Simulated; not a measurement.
**Sc3TiB, from a guessed structure to a relaxed one**

Symmetry: Pm-3m, No. 221, cubic system. Conventional cell: a = 4.685 Å, b = 4.685 Å, c = 4.685 Å, α = 90.00°, β = 90.00°, γ = 90.00°. Nearest to Ti lie 12 Sc at 3.31 Å. Nearest to Sc lie 2 B at 2.34 Å and 8 Sc at 3.31 Å and 4 Ti at 3.31 Å. Nearest to B lie 6 Sc at 2.34 Å. Farther neighbours are not listed.

```
method               : DFT, PBE, plane-wave PAW, files of the set soft_1, scalar-relativistic, no spin, cell and ions relaxed at zero pressure; PAW set soft_1 (and 1 further level or step)
program              : unnamed code
settings of one run  : cutoff 420 eV, 6×6×6 k-mesh, Fermi-Dirac occupations, smearing width 0.05 eV, PAW set soft 1
cost                 : 2 runs, 9.8 s in all on 4 threads of Arm Neoverse V2, shared host (the runs of this entry)
notes                : Bands cross the Fermi level, so it is a metal or semimetal at this level. The runs have no spin, and magnetism wasn’t tested.
space group, relaxed : Pm-3m
conventional cell    : a = 4.685, b = 4.685, c = 4.685 Å; α = 90.0°, β = 90.0°, γ = 90.0°
volume per atom      : 20.56 Å³ (guess 16.77)
```

Sc3TiB relaxes to Pm-3m with a = 4.685, b = 4.685 and c = 4.685 Å. The guessed volume was 18 % too small.

[Logs are printed without paths, hosts, clocks, repeated set-up lines and the standing remarks that a program may print on its own settings, such as how far it seeks lower states.]

[Hosts, paths, dates, database ids (printed as entryN), source tags and the programs' standing remarks are cut or masked in the printed files.]
